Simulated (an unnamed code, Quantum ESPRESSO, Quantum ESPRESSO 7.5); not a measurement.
# Ballistic transmission: BN in line between two Li chains

Wanted: the transmission near the Fermi level and the conductance of this junction: BN in line between two Li chains.

Calculated with Quantum ESPRESSO 7.5; plane-wave DFT, LDA, GBRV ultrasoft pseudopotentials (cross-check by the unnamed code with PAW datasets).

**1. The starting structure**

The cell holds 12 atoms: 10 Li, 1 B and 1 N. Its edges and angles: a = 7.500 Å, b = 7.500 Å, c = 31.934 Å, α = 90.0°, β = 90.0°, γ = 90.0°. Regions: left lead, 5 atoms (5 Li); channel, 2 atoms (1 B and 1 N); right lead, 5 atoms (5 Li). Vacuum lies along a and b. The structure is stacked along c, and the current runs across the ab planes.

**2. SCF with pw.x**

One periodic cell holds a stretch of lead, the junction and more lead; the atoms stay as built.

The input, scf.in:

```
&control
  prefix = 'scf'
  outdir = './out'
  pseudo_dir = './pseudo'
  calculation = 'scf'
  tprnfor = .true.
/
&system
  ibrav = 0
  nat = 12
  ntyp = 3
  ecutwfc = 34
  ecutrho = 170
  occupations = 'smearing'
  smearing = 'mv'
  degauss = 0.01
/
&electrons
  conv_thr = 1e-07
  mixing_beta = 0.25
  electron_maxstep = 120
  mixing_mode = 'local-TF'
/
ATOMIC_SPECIES
  Li  6.9400  li_lda_v1.4.uspp.F.UPF
  B   10.8100  b_lda_v1.4.uspp.F.UPF
  N   14.0070  n_lda_v1.2.uspp.F.UPF
CELL_PARAMETERS angstrom
  7.50000000000000 0.00000000000000 0.00000000000000
  0.00000000000000 7.50000000000000 0.00000000000000
  0.00000000000000 0.00000000000000 31.93420000000000
ATOMIC_POSITIONS crystal
  Li  0.500000000000 0.500000000000 0.000000000000
  Li  0.500000000000 0.500000000000 0.092377451134
  Li  0.500000000000 0.500000000000 0.184754902268
  Li  0.500000000000 0.500000000000 0.277132353402
  Li  0.500000000000 0.500000000000 0.369509804536
  B   0.500000000000 0.500000000000 0.436979789693
  N   0.500000000000 0.500000000000 0.477062209168
  Li  0.500000000000 0.500000000000 0.538112744331
  Li  0.500000000000 0.500000000000 0.630490195464
  Li  0.500000000000 0.500000000000 0.722867646598
  Li  0.500000000000 0.500000000000 0.815245097732
  Li  0.500000000000 0.500000000000 0.907622548866
K_POINTS automatic
  1 1 3 0 0 0
```

Command:

```sh
$ OMP_NUM_THREADS=1 mpirun -n 2 pw.x -nk 1 -in scf.in > scf.out
```

Log:

```text
Program PWSCF v.7.5 starts
[citation notice left out]

     Parallel version (MPI & OpenMP), running on       2 processor cores
     Number of MPI processes:                 2
     Threads/MPI process:                     1

     MPI processes distributed on     1 nodes
[...]
Current dimensions of program PWSCF are:
     Max number of different atomic species (ntypx) = 10
     Max number of k-points (npk) =  40000
     Max angular momentum in pseudopotentials (lmaxx) =  4
     Message from routine setup:
     using ibrav=0 with symmetry is DISCOURAGED, use correct ibrav instead

     R & G space division:  proc/nbgrp/npool/nimage =       2
     Subspace diagonalization in iterative solution of the eigenvalue problem:
     a serial algorithm will be used

     Parallelization info
     --------------------
     sticks:   dense  smooth     PW     G-vecs:    dense   smooth      PW
     Min        1354    1088    276               226888   162324   20706
     Max        1355    1089    277               226911   162333   20719
     Sum        2709    2177    553               453799   324657   41425

     Using Slab Decomposition

     bravais-lattice index     =            0
     lattice parameter (alat)  =      14.1729  a.u.
     unit-cell volume          =   12122.0248 (a.u.)^3
     number of atoms/cell      =           12
     number of atomic types    =            3
     number of electrons       =        38.00
     number of Kohn-Sham states=           23
     kinetic-energy cutoff     =      34.0000  Ry
     charge density cutoff     =     170.0000  Ry
     scf convergence threshold =      1.0E-07
     mixing beta               =       0.2500
     number of iterations used =            8  local-TF  mixing
     Exchange-correlation= SLA  PZ   NOGX NOGC
                           (   1   1   0   0   0   0   0)

     celldm(1)=  14.172946  celldm(2)=   0.000000  celldm(3)=   0.000000
     celldm(4)=   0.000000  celldm(5)=   0.000000  celldm(6)=   0.000000

     crystal axes: (cart. coord. in units of alat)
               a(1) = (   1.000000   0.000000   0.000000 )
               a(2) = (   0.000000   1.000000   0.000000 )
               a(3) = (   0.000000   0.000000   4.257893 )

     reciprocal axes: (cart. coord. in units 2 pi/alat)
               b(1) = (  1.000000  0.000000  0.000000 )
               b(2) = (  0.000000  1.000000  0.000000 )
               b(3) = (  0.000000  0.000000  0.234858 )

     PseudoPot. # 1 for Li read from file:
     ./pseudo/li_lda_v1.4.uspp.F.UPF
     Pseudo is Ultrasoft, Zval =  3.0
     Generated by new atomic code, or converted to UPF format
     Using radial grid of  751 points,  5 beta functions with:
                l(1) =   0
                l(2) =   0
                l(3) =   0
                l(4) =   1
                l(5) =   1
     Q(r) pseudized with 10 coefficients,  rinner =    1.150   1.150   1.150

     PseudoPot. # 2 for B  read from file:
     ./pseudo/b_lda_v1.4.uspp.F.UPF
     Pseudo is Ultrasoft + core correction, Zval =  3.0
     Generated by new atomic code, or converted to UPF format
     Using radial grid of  781 points,  4 beta functions with:
                l(1) =   0
                l(2) =   0
                l(3) =   1
                l(4) =   1
     Q(r) pseudized with  8 coefficients,  rinner =    1.100   1.100   1.100

     PseudoPot. # 3 for N  read from file:
     ./pseudo/n_lda_v1.2.uspp.F.UPF
     Pseudo is Ultrasoft + core correction, Zval =  5.0
     Generated by new atomic code, or converted to UPF format
     Using radial grid of  729 points,  4 beta functions with:
                l(1) =   0
                l(2) =   0
                l(3) =   1
                l(4) =   1
     Q(r) pseudized with  8 coefficients,  rinner =    0.900   0.900   0.900

     atomic species   valence    mass     pseudopotential
     Li                3.00     6.94000     Li( 1.00)
     B                 3.00    10.81000     B ( 1.00)
     N                 5.00    14.00700     N ( 1.00)

      8 Sym. Ops. (no inversion) found

   Cartesian axes

     site n.     atom                  positions (alat units)
         1        Li     tau(   1) = (   0.5000000   0.5000000   0.0000000  )
         2        Li     tau(   2) = (   0.5000000   0.5000000   0.3933333  )
         3        Li     tau(   3) = (   0.5000000   0.5000000   0.7866667  )
         4        Li     tau(   4) = (   0.5000000   0.5000000   1.1800000  )
         5        Li     tau(   5) = (   0.5000000   0.5000000   1.5733333  )
         6        B      tau(   6) = (   0.5000000   0.5000000   1.8606133  )
         7        N      tau(   7) = (   0.5000000   0.5000000   2.0312800  )
         8        Li     tau(   8) = (   0.5000000   0.5000000   2.2912267  )
         9        Li     tau(   9) = (   0.5000000   0.5000000   2.6845600  )
        10        Li     tau(  10) = (   0.5000000   0.5000000   3.0778933  )
        11        Li     tau(  11) = (   0.5000000   0.5000000   3.4712267  )
        12        Li     tau(  12) = (   0.5000000   0.5000000   3.8645600  )

     number of k points=     2  Marzari-Vanderbilt smearing, width (Ry)=  0.0100
                       cart. coord. in units 2pi/alat
        k(    1) = (   0.0000000   0.0000000   0.0000000), wk =   0.6666667
        k(    2) = (   0.0000000   0.0000000   0.0782860), wk =   1.3333333

     Dense  grid:   453799 G-vectors     FFT dimensions: (  60,  60, 256)

     Smooth grid:   324657 G-vectors     FFT dimensions: (  54,  54, 225)

     Estimated max dynamical RAM per process >     473.57 MB

     Estimated total dynamical RAM >     947.14 MB

     Initial potential from superposition of free atoms

     starting charge      33.4922, renormalised to      38.0000

     negative rho (up, down):  2.035E-05 0.000E+00
     Starting wfcs are   58 randomized atomic wfcs

     total cpu time spent up to now is        2.6 secs

     per-process dynamical memory:   147.1 Mb

     Self-consistent Calculation

     iteration #  1     ecut=    34.00 Ry     beta= 0.25
     Davidson diagonalization with overlap
     ethr =  1.00E-02,  avg # of iterations =  2.0

     negative rho (up, down):  1.136E-01 0.000E+00

     total cpu time spent up to now is        6.6 secs

     total energy              =    -172.67549258 Ry
     estimated scf accuracy    <      81.67036840 Ry

     iteration #  2     ecut=    34.00 Ry     beta= 0.25
[...]
negative rho (up, down):  3.931E+00 0.000E+00

[...]
total energy              =    -152.28443256 Ry
[...]
total energy              =    -168.18046353 Ry
     estimated scf accuracy    <       3.89221605 Ry

     iteration #  5     ecut=    34.00 Ry     beta= 0.25
[...]
negative rho (up, down):  1.133E-01 0.000E+00

[...]
total energy              =    -172.11064230 Ry
     estimated scf accuracy    <      55.54385406 Ry

     iteration #  6     ecut=    34.00 Ry     beta= 0.25
[...]
negative rho (up, down):  6.953E-02 0.000E+00

[...]
total energy              =    -171.31393468 Ry
     estimated scf accuracy    <      55.78865744 Ry

     iteration #  7     ecut=    34.00 Ry     beta= 0.25
[...]
negative rho (up, down):  2.267E-01 0.000E+00

[...]
total energy              =    -168.31077700 Ry
     estimated scf accuracy    <      52.04386020 Ry

     iteration #  8     ecut=    34.00 Ry     beta= 0.25
[...]
negative rho (up, down):  3.357E-01 0.000E+00

[...]
total energy              =    -167.35341554 Ry
     estimated scf accuracy    <      27.27318405 Ry

     iteration #  9     ecut=    34.00 Ry     beta= 0.25
[...]
negative rho (up, down):  3.254E-01 0.000E+00

[...]
total energy              =    -167.69210454 Ry
     estimated scf accuracy    <      12.36792388 Ry

     iteration # 10     ecut=    34.00 Ry     beta= 0.25
[...]
negative rho (up, down):  4.383E-01 0.000E+00

[...]
total energy              =    -165.16732199 Ry
     estimated scf accuracy    <      11.39509673 Ry

     iteration # 11     ecut=    34.00 Ry     beta= 0.25
[...]
negative rho (up, down):  4.266E-01 0.000E+00

[...]
total energy              =    -169.29997039 Ry
     estimated scf accuracy    <       5.68595369 Ry

     iteration # 12     ecut=    34.00 Ry     beta= 0.25
[...]
negative rho (up, down):  3.170E-01 0.000E+00

[...]
total energy              =    -169.13772099 Ry
     estimated scf accuracy    <       6.04636888 Ry

[... 60 further iterations ...]
     iteration # 73     ecut=    34.00 Ry     beta= 0.25
[...]
negative rho (up, down):  3.358E-05 0.000E+00

[...]
total energy              =    -168.58077712 Ry
     estimated scf accuracy    <       0.00008167 Ry

     iteration # 74     ecut=    34.00 Ry     beta= 0.25
[...]
Minimization algorithm failed to find Fermi energy: reverting to bisection
     Possible cause: smearing is larger than the electronic band-gap.

     negative rho (up, down):  1.903E-05 0.000E+00

[...]
total energy              =    -168.58079066 Ry
     estimated scf accuracy    <       0.00001331 Ry

     iteration # 75     ecut=    34.00 Ry     beta= 0.25
[...]
negative rho (up, down):  6.734E-07 0.000E+00

[...]
total energy              =    -168.58079437 Ry
     estimated scf accuracy    <       0.00001718 Ry

     iteration # 76     ecut=    34.00 Ry     beta= 0.25
[...]
Minimization algorithm failed to find Fermi energy: reverting to bisection
     Possible cause: smearing is larger than the electronic band-gap.

     negative rho (up, down):  9.008E-08 0.000E+00

[...]
total energy              =    -168.58079580 Ry
     estimated scf accuracy    <       0.00000187 Ry

     iteration # 77     ecut=    34.00 Ry     beta= 0.25
[...]
negative rho (up, down):  7.680E-08 0.000E+00

[...]
total energy              =    -168.58079613 Ry
     estimated scf accuracy    <       0.00000130 Ry

     iteration # 78     ecut=    34.00 Ry     beta= 0.25
[...]
negative rho (up, down):  8.502E-08 0.000E+00

[...]
total energy              =    -168.58079638 Ry
     estimated scf accuracy    <       0.00000108 Ry

     iteration # 79     ecut=    34.00 Ry     beta= 0.25
[...]
negative rho (up, down):  1.540E-07 0.000E+00

[...]
total energy              =    -168.58079641 Ry
     estimated scf accuracy    <       0.00000068 Ry

     iteration # 80     ecut=    34.00 Ry     beta= 0.25
[...]
negative rho (up, down):  1.355E-07 0.000E+00

[...]
total energy              =    -168.58079632 Ry
     estimated scf accuracy    <       0.00000063 Ry

     iteration # 81     ecut=    34.00 Ry     beta= 0.25
[...]
negative rho (up, down):  1.569E-07 0.000E+00

[...]
total energy              =    -168.58079636 Ry
     estimated scf accuracy    <       0.00000017 Ry

     iteration # 82     ecut=    34.00 Ry     beta= 0.25
[...]
Minimization algorithm failed to find Fermi energy: reverting to bisection
     Possible cause: smearing is larger than the electronic band-gap.

     negative rho (up, down):  1.513E-07 0.000E+00

[...]
End of self-consistent calculation

          k = 0.0000 0.0000 0.0000 ( 40601 PWs)   bands (ev):

   -50.6355 -50.5171 -50.4300 -50.4295 -50.4280 -50.3961 -50.3821 -50.3742
   -48.7488 -48.6313 -15.1011  -5.5278  -3.9547  -3.8317  -3.6604  -3.4546
    -3.3575  -3.3461  -3.3461  -3.0881  -2.7562  -2.3810  -2.0902

          k = 0.0000 0.0000 0.0783 ( 40596 PWs)   bands (ev):

   -50.6355 -50.5171 -50.4300 -50.4295 -50.4280 -50.3961 -50.3821 -50.3742
   -48.7488 -48.6313 -15.1011  -5.5278  -3.9543  -3.8339  -3.6519  -3.4823
    -3.3461  -3.3461  -3.3243  -3.1074  -2.7433  -2.3925  -2.0807

     the Fermi energy is    -3.2272 ev

!    total energy              =    -168.58079630 Ry
     estimated scf accuracy    <       0.00000009 Ry
     smearing contrib. (-TS)   =       0.00498791 Ry
     internal energy E=F+TS    =    -168.58578421 Ry

     The total energy is F=E-TS. E is the sum of the following terms:
     one-electron contribution =    -217.19997010 Ry
     hartree contribution      =      93.19001612 Ry
     xc contribution           =     -38.72915130 Ry
     ewald contribution        =      -5.84667892 Ry

     convergence has been achieved in  82 iterations

     negative rho (up, down):  1.513E-07 0.000E+00

     Forces acting on atoms (cartesian axes, Ry/au):

     atom    1 type  1   force =     0.00000000    0.00000000    0.00200821
     atom    2 type  1   force =     0.00000000    0.00000000   -0.00236332
     atom    3 type  1   force =     0.00000000    0.00000000    0.00395375
     atom    4 type  1   force =     0.00000000    0.00000000   -0.00970073
     atom    5 type  1   force =     0.00000000    0.00000000    0.01874667
     atom    6 type  2   force =     0.00000000    0.00000000    0.01045976
     atom    7 type  3   force =     0.00000000    0.00000000    0.04324220
     atom    8 type  1   force =     0.00000000    0.00000000   -0.07378622
     atom    9 type  1   force =     0.00000000    0.00000000    0.01159483
     atom   10 type  1   force =     0.00000000    0.00000000   -0.00484889
     atom   11 type  1   force =     0.00000000    0.00000000    0.00281569
     atom   12 type  1   force =     0.00000000    0.00000000   -0.00212194

     Total force =     0.089805     Total SCF correction =     0.000429

[...]
=------------------------------------------------------------------------------=
   JOB DONE.
=------------------------------------------------------------------------------=
```

Run time: 5.6 min. Hardware: 2 MPI ranks of Arm Neoverse V1, shared host; peak memory 0.9 GiB.

Read from the output:

| Item | Value |
| --- | --- |
| free energy | -2293.6586 eV |
| Fermi energy | -3.227 eV |

The program's own clock; routines nest. Time by routine:

```
     routine  wall time (s)  calls
       PWSCF          333.8      1
   electrons            330      1
     c_bands          120.1     82
     cegterg            116    164
     mix_rho          103.5     82
       h_psi          96.35    514
        fftw          91.25  20580
    vloc_psi           79.6    514
    sum_band          64.98     82
        ffts          64.06  10128
        newd          38.32     83
      calbec          11.96    686
  add_vuspsi            8.3    514
h_psi:calbec           8.24    514
```

The run needed 82 iterations to bring the estimated error under 1e-07 Ry; the largest force on any atom, held or free, is 1.90 eV/Å.

(Part 1 of 4 ends here.)

[Logs are printed without paths, hosts, clocks, repeated set-up lines and the standing remarks that a program may print on its own settings, such as how far it seeks lower states.]

[Hosts, paths, dates, database ids (printed as entryN), source tags and the programs' standing remarks are cut or masked in the printed files.]

[Maps of the electrostatic potential energy from the unnamed code leave out the sawtooth potential of an applied field or a dipole correction, so their vacuum need not be flat; planar profiles and work functions include it.]
